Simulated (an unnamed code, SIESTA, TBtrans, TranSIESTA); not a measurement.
# Al chain with an N atom on top of one atom: electron transport

Aim: how much does the transmission of Al chain with an N atom on top of one atom hang on the level of theory, and what does each level cost? The current runs along the third cell vector; the first and last atoms are layers of the leads.

Main program and level: SIESTA 5.4.2, TranSIESTA 5.4.2, TBtrans 5.4.2 and the unnamed code; PBE, numerical atomic orbitals (DZP), PseudoDojo norm-conserving files converted to PSML; other levels are named step by step, in the first sound run; inputs show where later runs differ.

## 1. The structure

The cell holds 14 atoms: 13 Al and 1 N. Its edges and angles: a = 9.000 Å, b = 9.000 Å, c = 31.200 Å, α = 90.0°, β = 90.0°, γ = 90.0°. Regions: left electrode layer, 4 atoms (4 Al); scattering region, 6 atoms (5 Al and 1 N); right electrode layer, 4 atoms (4 Al). Vacuum lies along a and b. The structure's axis is c.

Structure file:

```xyz
14
Lattice="9.0000 0.0000 0.0000 0.0000 9.0000 0.0000 0.0000 0.0000 31.2000" Properties=species:S:1:pos:R:3
Al    4.5000    4.5000    1.2000
Al    4.5000    4.5000    3.6000
Al    4.5000    4.5000    6.0000
Al    4.5000    4.5000    8.4000
Al    4.5000    4.5000   10.8000
Al    4.5000    4.5000   13.2000
Al    4.5000    4.5000   15.6000
N     6.1313    4.5000   15.6000
Al    4.5000    4.5000   18.0000
Al    4.5000    4.5000   20.4000
Al    4.5000    4.5000   22.8000
Al    4.5000    4.5000   25.2000
Al    4.5000    4.5000   27.6000
Al    4.5000    4.5000   30.0000
```

## 2. One principal layer of the lead

The half-infinite leads enter through self-energies, which come from the Hamiltonian of one bulk principal layer. This run also gives the lead's Fermi level, to which the junction is matched.

The input, ELEC.fdf:

```
SystemLabel ELEC
NumberOfAtoms 4
NumberOfSpecies 2
%block ChemicalSpeciesLabel
  1 13 Al
  2 7 N
%endblock ChemicalSpeciesLabel
LatticeConstant 1.0 Ang
%block LatticeVectors
  9.000000 0.000000 0.000000
  0.000000 9.000000 0.000000
  0.000000 0.000000 9.600000
%endblock LatticeVectors
AtomicCoordinatesFormat Ang
%block AtomicCoordinatesAndAtomicSpecies
  4.500000 4.500000 1.200000 1
  4.500000 4.500000 3.600000 1
  4.500000 4.500000 6.000000 1
  4.500000 4.500000 8.400000 1
%endblock AtomicCoordinatesAndAtomicSpecies
XC.Functional GGA
XC.Authors PBE
PAO.BasisSize DZP
PAO.EnergyShift 0.01 Ry
PAO.SplitNorm 0.15
Mesh.Cutoff 300 Ry
ElectronicTemperature 300 K
Spin non-polarized
MaxSCFIterations 200
SCF.MustConverge true
SCF.DM.Tolerance 0.0001
SCF.H.Tolerance 0.001 eV
SCF.Mixer.Method Pulay
SCF.Mixer.Weight 0.1
SCF.Mixer.History 10
WriteMullikenPop 1
%block kgrid.MonkhorstPack
  1 0 0 0.0
  0 1 0 0.0
  0 0 32 0.0
%endblock kgrid.MonkhorstPack
Diag.ParallelOverK true
TS.HS.Save true
TS.DE.Save true
```

The run is started by

```console
$ OMP_NUM_THREADS=1 mpirun -n 2 siesta ELEC.fdf > dzp.lead.out
```

Output:

```text
[set-up: chosen lines alone; mixer, timer, moment and ruler lines and repeats of a warning are left out throughout]
                           *  WELCOME TO SIESTA  *
reinit: Reading from file ELEC.fdf
reinit: System Label: ELEC
%block PAO.Basis                 # Define Basis set
# WARNING: This information might be incomplete!
Al                    2                    # Species label, number of l-shells
 n=3   0   2                         # n, l, Nzeta
   6.130      4.449
   1.000      1.000
 n=3   1   2 P   1                   # n, l, Nzeta, Polarization, NzetaPol
   7.969      5.883
   1.000      1.000
N                     2                    # Species label, number of l-shells
 n=2   0   2                         # n, l, Nzeta
   3.944      2.617
   1.000      1.000
 n=2   1   2 P   1                   # n, l, Nzeta, Polarization, NzetaPol
   4.781      3.167
   1.000      1.000
%endblock PAO.Basis
siesta: System type = chain
initatomlists: Number of atoms, orbitals, and projectors:      4    52    72
redata: Spin configuration                          = none
redata: Mesh Cutoff                                 =   300.0000 Ry
redata: Max. number of SCF Iter                     =      200
Total number of electrons:    12.000000
siesta: k-grid: Number of k-points = 17
Attempting to read DM from file... Failed...
InitMesh: MESH = 96 x 96 x 108 = 995328
InitMesh: Mesh cutoff (required, used) =   300.000   314.456 Ry
[...]
iscf     Eharris(eV)        E_KS(eV)     FreeEng(eV)     dDmax    Ef(eV) dHmax(eV)
   scf:    1     -243.498227     -243.576403     -243.588182  1.621173 -3.955041  0.448388
   scf:    2     -243.589379     -243.582953     -243.594729  0.003468 -3.941407  0.379863
   scf:    3     -243.617457     -243.601992     -243.613750  0.018728 -3.873687  0.027453
   scf:    4     -243.603156     -243.602618     -243.614375  0.003352 -3.914920  0.012428
   scf:    5     -243.602630     -243.602625     -243.614381  0.000445 -3.909402  0.000601
   scf:    6     -243.602625     -243.602625     -243.614381  0.000073 -3.908970  0.000008
SCF Convergence by DM+H criterion
max |DM_out - DM_in|         :     0.0000731414
max |H_out - H_in|      (eV) :     0.0000080384
SCF cycle converged after 6 iterations
[...]
siesta: E_KS(eV) =             -243.6026
[...]
Max    0.000000    constrained
[...]
siesta: Final energy (eV):
siesta:  Band Struct. =     -83.016327
siesta:       Kinetic =      80.159690
siesta:       Hartree =     146.834495
siesta:         Edftu =       0.000000
siesta:       Eso     =       0.000000
siesta:    Ext. field =       0.000000
siesta:         Exch. =     -94.309491
siesta:         Corr. =     -12.660214
siesta:     Bulk bias =       0.000000
siesta:   Exch.-corr. =    -106.969705
siesta:  Ion-electron =    -353.886549
siesta:       Ion-ion =      -9.740555
siesta:       Ekinion =       0.000000
siesta: D3 dispersion =       0.000000
siesta:         Total =    -243.602625
siesta:         Fermi =      -3.908970
[...]
WARNING: BASIS_ENTHALPY and BASIS_HARRIS_ENTHALPY files are deprecated. They will be removed in future releases.
[...]
Mulliken Atomic Populations:
Atom #   charge [q] valence [e]  Species
     1     0.000000    3.000000  Al
     2     0.000000    3.000000  Al
     3    -0.000000    3.000000  Al
     4    -0.000000    3.000000  Al
--------------------
 Total    -0.000000
[...]
Job completed
Job completed
```

It took 7.3 s on 2 MPI ranks of Arm Neoverse V1, shared host; peak memory 0.51 GiB.

This step gave:

| Property | Result |
| --- | --- |
| free energy | -243.6144 eV |
| Fermi energy | -3.909 eV |
| orbitals | 52 |
| largest coupling past the next principal layer | 0 eV |

SIESTA lists orbital radii in bohr. The longest on the lead's atoms, 7.97 bohr, is 4.22 Å, so two such orbitals overlap up to 8.43 Å; the nearest atoms of layers two apart are 12.00 Å apart. The projectors of the pseudopotentials let the Hamiltonian reach a little farther than the overlap.

A principal layer may touch only the next one. The stored Hamiltonian has no element past the next layer.

## 3. The junction at zero bias, case PBE, DZP

This step: PBE, numerical atomic orbitals (DZP), PseudoDojo norm-conserving files converted to PSML; open system by non-equilibrium Green functions (TranSIESTA 5.4.2).

The scattering region is made self-consistent with the leads attached; the density comes from a contour in the complex plane, and the charge is free to flow in or out.

The input, DEV.fdf:

```
SystemLabel DEV
NumberOfAtoms 14
NumberOfSpecies 2
%block ChemicalSpeciesLabel
  1 13 Al
  2 7 N
%endblock ChemicalSpeciesLabel
LatticeConstant 1.0 Ang
%block LatticeVectors
  9.000000 0.000000 0.000000
  0.000000 9.000000 0.000000
  0.000000 0.000000 31.200000
%endblock LatticeVectors
AtomicCoordinatesFormat Ang
%block AtomicCoordinatesAndAtomicSpecies
  4.500000 4.500000 1.200000 1
  4.500000 4.500000 3.600000 1
  4.500000 4.500000 6.000000 1
  4.500000 4.500000 8.400000 1
  4.500000 4.500000 10.800000 1
  4.500000 4.500000 13.200000 1
  4.500000 4.500000 15.600000 1
  6.131300 4.500000 15.600000 2
  4.500000 4.500000 18.000000 1
  4.500000 4.500000 20.400000 1
  4.500000 4.500000 22.800000 1
  4.500000 4.500000 25.200000 1
  4.500000 4.500000 27.600000 1
  4.500000 4.500000 30.000000 1
%endblock AtomicCoordinatesAndAtomicSpecies
XC.Functional GGA
XC.Authors PBE
PAO.BasisSize DZP
PAO.EnergyShift 0.01 Ry
PAO.SplitNorm 0.15
Mesh.Cutoff 300 Ry
ElectronicTemperature 300 K
Spin non-polarized
MaxSCFIterations 200
SCF.MustConverge true
SCF.DM.Tolerance 0.002
SCF.H.Tolerance 0.03 eV
TS.SCF.DM.Tolerance 0.0001
TS.SCF.H.Tolerance 2.205e-04 Ry
SCF.Mixer.Method Pulay
SCF.Mixer.Weight 0.1
SCF.Mixer.History 10
WriteMullikenPop 1
%block kgrid.MonkhorstPack
  1 0 0 0.0
  0 1 0 0.0
  0 0 5 0.0
%endblock kgrid.MonkhorstPack
%block TS.Elecs
  Left
  Right
%endblock TS.Elecs
%block TS.Elec.Left
  HS ELEC.TSHS
  DM-init bulk
  chemical-potential Left
  semi-inf-direction -A3
  electrode-position 1
  bulk true
  Eta 0.0001 eV
  Out-of-core true
  tbt.Out-of-core false
%endblock TS.Elec.Left
%block TS.Elec.Right
  HS ELEC.TSHS
  DM-init bulk
  chemical-potential Right
  semi-inf-direction +A3
  electrode-position end -1
  bulk true
  Eta 0.0001 eV
  Out-of-core true
  tbt.Out-of-core false
%endblock TS.Elec.Right
%block TS.ChemPots
  Left
  Right
%endblock TS.ChemPots
%block TS.ChemPot.Left
  mu V/2
  contour.eq
    begin
      C-Left
      T-Left
    end
%endblock TS.ChemPot.Left
%block TS.Contour.C-Left
  part circle
  from -40.0 eV + V/2 to -10 kT + V/2
  points 25
  method g-legendre
%endblock TS.Contour.C-Left
%block TS.Contour.T-Left
  part tail
  from prev to inf
  points 10
  method g-fermi
%endblock TS.Contour.T-Left
%block TS.ChemPot.Right
  mu -V/2
  contour.eq
    begin
      C-Right
      T-Right
    end
%endblock TS.ChemPot.Right
%block TS.Contour.C-Right
  part circle
  from -40.0 eV - V/2 to -10 kT - V/2
  points 25
  method g-legendre
%endblock TS.Contour.C-Right
%block TS.Contour.T-Right
  part tail
  from prev to inf
  points 10
  method g-fermi
%endblock TS.Contour.T-Right
TS.Elecs.Neglect.Principal true
TS.Contours.Eq.Pole 2.5 eV
%block TS.Contours.nEq
  neq
%endblock TS.Contours.nEq
%block TS.Contour.nEq.neq
  part line
  from -|V|/2 - 5 kT to |V|/2 + 5 kT
  delta 0.02 eV
  method mid-rule
%endblock TS.Contour.nEq.neq
SaveElectrostaticPotential true
DM.UseSaveDM true
SolutionMethod transiesta
TS.Voltage 0 eV
TS.SCF.dQ.Converge false
TS.Contours.nEq.Eta 0.005 eV
```

The run is started by

```console
$ OMP_NUM_THREADS=1 mpirun -n 2 siesta DEV.fdf > dzp.scf0.out
```

Output:

```text
[set-up: chosen lines alone; mixer, timer, moment and ruler lines and repeats of a warning are left out throughout]
                           *  WELCOME TO SIESTA  *
reinit: Reading from file DEV.fdf
reinit: System Label: DEV
# WARNING: This information might be incomplete!
siesta: System type = chain
initatomlists: Number of atoms, orbitals, and projectors:     14   182   242
redata: Spin configuration                          = none
redata: Mesh Cutoff                                 =   300.0000 Ry
redata: Max. number of SCF Iter                     =      200
Total number of electrons:    44.000000
siesta: k-grid: Number of k-points = 3
ts: Voltage                                         =    0.0000 Volts
ts: Electronic temperature                          =  300.000000 K
ts: Solution method                                 =    BTD
ts:           >> Electrodes <<
ts: >> Left
ts:   Semi-infinite direction for electrode         = negative wrt. E3
ts:   Chemical shift                                =    0.000000 eV
ts:   Electronic temperature                        =  300.000000 K
ts:   Bulk H, S in electrode region                 =    T
ts: >> Right
ts:   Semi-infinite direction for electrode         = positive wrt. E3
ts:   Chemical shift                                =    0.000000 eV
ts:   Electronic temperature                        =  300.000000 K
ts:   Bulk H, S in electrode region                 =    T
ts:            >> Residual contour <<
ts:    Number of poles                              =   16
ts:          >> Equilibrium contour <<
 Left principal cell is perfect!
 Right principal cell is perfect!
Attempting to read DM, EDM from TSDE file... Failed...
Attempting to read DM from file... Failed...
transiesta: Initialization run using siesta
InitMesh: MESH = 96 x 96 x 360 = 3317760
InitMesh: Mesh cutoff (required, used) =   300.000   314.456 Ry
[...]
iscf     Eharris(eV)        E_KS(eV)     FreeEng(eV)     dDmax    Ef(eV) dHmax(eV)
   scf:    1    -1011.721164    -1051.993717    -1052.057086  1.671776 -4.010486 33.424055
   scf:    2    -1049.854132    -1059.370437    -1059.434390  0.261385 -3.757127 12.834276
   scf:    3    -1034.918922    -1061.520692    -1061.577266  0.155827 -4.097766 20.837009
   scf:    4    -1035.735017    -1062.717909    -1062.755198  0.559613 -3.874735 21.691156
   scf:    5     -935.710132    -1011.063254    -1011.103663  1.237651 -3.715663 58.456186
   scf:    6    -1008.563603    -1009.834811    -1009.873744  0.021643 -3.729268 59.057758
   scf:    7    -1084.866432    -1069.180272    -1069.226521  1.356280 -3.942970  9.099885
   scf:    8    -1070.059069    -1070.673941    -1070.722727  0.146280 -3.976198  2.142597
   scf:    9    -1069.421012    -1070.351814    -1070.402129  0.033692 -3.951096  2.143534
   scf:   10    -1065.366544    -1069.212806    -1069.264486  0.124188 -4.001193  9.520618
   scf:   11    -1070.303983    -1070.710766    -1070.759440  0.138244 -3.954235  1.246731
   scf:   12    -1069.847611    -1070.482536    -1070.532875  0.068877 -3.983638  4.047916
   scf:   13    -1070.679749    -1070.590563    -1070.640156  0.020443 -3.989992  3.306911
   scf:   14    -1070.797941    -1070.709570    -1070.758455  0.024022 -3.995284  1.973579
   scf:   15    -1070.763538    -1070.738461    -1070.787230  0.005950 -3.997866  1.521048
   scf:   16    -1070.772016    -1070.756688    -1070.805390  0.004374 -3.999300  1.136674
   scf:   17    -1070.773869    -1070.778389    -1070.826659  0.017632 -4.003930  0.163180
   scf:   18    -1070.778502    -1070.778713    -1070.827041  0.002341 -4.006480  0.025985
   scf:   19    -1070.778560    -1070.778719    -1070.827121  0.001773 -4.006011  0.016134
SCF Convergence by DM+H criterion
max |DM_out - DM_in|         :     0.0017725827
max |H_out - H_in|      (eV) :     0.0161338518
SCF cycle converged after 19 iterations
[...]
*  WELCOME TO TRANSIESTA  *
[...]
transiesta: Initializing bulk DM in electrodes.
[...]
transiesta: Charge distribution, target =     44.00000
Total charge                  [Q]  :     43.98957
Device                        [D]  :     18.70843
Left                          [E1] :    10.71241
Left                 / device [C1] :     1.28435
Right                         [E2] :    10.71241
Right                / device [C2] :     1.28439
Other                         [O]  :      1.28759
Excess charge                [dQ]  : -1.04290E-02
ts-q:         D        E1        C1        E2        C2         dQ
ts-q:    18.616    10.712     1.259    10.712     1.258 -0.155E+00
[...]
iscf     Eharris(eV)        E_KS(eV)     FreeEng(eV)     dDmax    Ef(eV) dHmax(eV)
ts-scf:    1    -1313.407645    -1315.007547    -1315.007547  0.053071 -4.006011  0.820488
ts-q:    19.063    10.712     1.338    10.712     1.342  0.455E+00
ts-scf:    2    -1321.219182    -1318.587553    -1318.587553  0.064061 -4.006011  2.339690
ts-q:    18.702    10.712     1.300    10.712     1.301  0.163E-01
ts-scf:    3    -1314.178281    -1316.487869    -1316.487869  0.030604 -4.006011  0.363830
ts-q:    18.688    10.712     1.296    10.712     1.295 -0.848E-02
ts-scf:    4    -1316.114627    -1316.304283    -1316.304283  0.009601 -4.006011  0.114558
ts-q:    18.690    10.712     1.295    10.712     1.299 -0.233E-02
ts-scf:    5    -1316.426564    -1316.365952    -1316.365952  0.004224 -4.006011  0.125526
ts-q:    18.693    10.712     1.299    10.712     1.298  0.231E-02
ts-scf:    6    -1316.445676    -1316.406120    -1316.406120  0.002718 -4.006011  0.042425
ts-q:    18.697    10.712     1.301    10.712     1.301  0.114E-01
ts-scf:    7    -1316.567237    -1316.486782    -1316.486782  0.003267 -4.006011  0.020392
ts-q:    18.694    10.712     1.302    10.712     1.302  0.101E-01
ts-scf:    8    -1316.495973    -1316.491396    -1316.491396  0.001550 -4.006011  0.007174
ts-q:    18.696    10.712     1.302    10.712     1.302  0.120E-01
ts-scf:    9    -1316.527232    -1316.509339    -1316.509339  0.001039 -4.006011  0.015923
ts-q:    18.694    10.712     1.301    10.712     1.301  0.842E-02
ts-scf:   10    -1316.444275    -1316.476823    -1316.476823  0.000929 -4.006011  0.004659
ts-q:    18.696    10.712     1.302    10.712     1.302  0.115E-01
ts-scf:   11    -1316.534344    -1316.505613    -1316.505613  0.000818 -4.006011  0.014706
ts-q:    18.695    10.712     1.301    10.712     1.301  0.934E-02
ts-scf:   12    -1316.463377    -1316.484502    -1316.484502  0.000633 -4.006011  0.000883
ts-q:    18.695    10.712     1.301    10.712     1.301  0.925E-02
ts-scf:   13    -1316.483410    -1316.483956    -1316.483956  0.000014 -4.006011  0.000092
SCF Convergence by DM+H criterion
max |DM_out - DM_in|         :     0.0000140510
max |H_out - H_in|      (eV) :     0.0000915472
     Q(TS) - Q(dev)          :     0.0092514317
SCF cycle converged after 13 iterations
[...]
siesta: E_KS(eV) =            -1070.6773
[...]
Max    5.565872    constrained
[...]
Max    5.565872    constrained
[...]
transiesta: Charge distribution, target =     44.00000
Total charge                  [Q]  :     44.00925
Device                        [D]  :     18.69455
Left                          [E1] :    10.71241
Left                 / device [C1] :     1.30115
Right                         [E2] :    10.71241
Right                / device [C2] :     1.30115
Other                         [O]  :      1.28759
Excess charge                [dQ]  :  9.25143E-03
[...]
siesta: Final energy (eV):
siesta:  Band Struct. =    -320.808773
siesta:       Kinetic =     447.652011
siesta:       Hartree =     799.326775
siesta:         Edftu =       0.000000
siesta:       Eso     =       0.000000
siesta:    Ext. field =       0.000000
siesta:         Exch. =    -383.282355
siesta:         Corr. =     -46.859800
siesta:     Bulk bias =       0.000000
siesta:   Exch.-corr. =    -430.142155
siesta:  Ion-electron =   -1941.444455
siesta:       Ion-ion =      53.930515
siesta:       Ekinion =       0.000000
siesta: D3 dispersion =       0.000000
siesta:         Total =   -1070.677309
ts:         E-dN  =       0.000000
ts:     Band Stru =    -164.398271
ts:       Kinetic =     292.866158
ts:      Ion-elec =   -2032.465248
ts:         Total =   -1316.483956
siesta:         Fermi =      -4.006011
siesta: Atomic forces (eV/Ang):
siesta:      1    0.000003   -0.000000   -0.001461
siesta:      2   -0.000086   -0.000000   -0.003255
siesta:      3    0.000737   -0.000000    0.019726
siesta:      4   -0.095027    0.000000   -0.103972
siesta:      5    0.350212    0.000000   -0.527366
siesta:      6   -0.005302    0.000000    0.625938
siesta:      7   -5.565872    0.000000    0.000004
siesta:      8    5.067659    0.000000    0.000002
siesta:      9   -0.005303   -0.000000   -0.625931
siesta:     10    0.350213   -0.000000    0.527373
siesta:     11   -0.095028   -0.000000    0.103975
siesta:     12    0.000737   -0.000000   -0.019735
siesta:     13   -0.000086   -0.000000    0.003247
siesta:     14    0.000003    0.000000    0.001455
siesta: ----------------------------------------
siesta:    Tot    0.002861    0.000000    0.000000
[...]
WARNING: BASIS_ENTHALPY and BASIS_HARRIS_ENTHALPY files are deprecated. They will be removed in future releases.
[...]
Mulliken Atomic Populations:
Atom #   charge [q] valence [e]  Species
     1     0.000000    3.000000  Al
     2     0.000001    2.999999  Al
     3    -0.000073    3.000073  Al
     4    -0.006705    3.006705  Al
     5     0.024835    2.975165  Al
     6     0.204635    2.795365  Al
     7    -0.296930    3.296930  Al
     8    -0.157708    5.157708  N
     9     0.204636    2.795364  Al
    10     0.024836    2.975164  Al
    11    -0.006704    3.006704  Al
    12    -0.000073    3.000073  Al
    13     0.000001    2.999999  Al
    14    -0.000000    3.000000  Al
--------------------
 Total    -0.009251
[...]
dhscf: Vacuum level (max, mean) =    1.066232   -0.001451 eV
[...]
Job completed
Job completed
```

Wall time 77 s (2 MPI ranks); peak memory 0.94 GiB.

Numbers from this step:

```yaml
orbitals: 182
excess_charge_of_the_open_region: 0.00925 e
```

The open region is not held to a fixed charge; it ends 0.0092 electron over neutrality, which is small. The largest force on an atom between the electrode layers and over 3 Å from them is 5.6 eV/Å, so this geometry lies far from its minimum at this level.

[end of part 1 of 4]

[Logs are printed without paths, hosts, clocks, repeated set-up lines and the standing remarks that a program may print on its own settings, such as how far it seeks lower states.]

[Hosts, paths, dates, database ids (printed as entryN), source tags and the programs' standing remarks are cut or masked in the printed files.]

[The hand estimate by Mott's formula is printed only where it lies within 25 % of the full integral.]
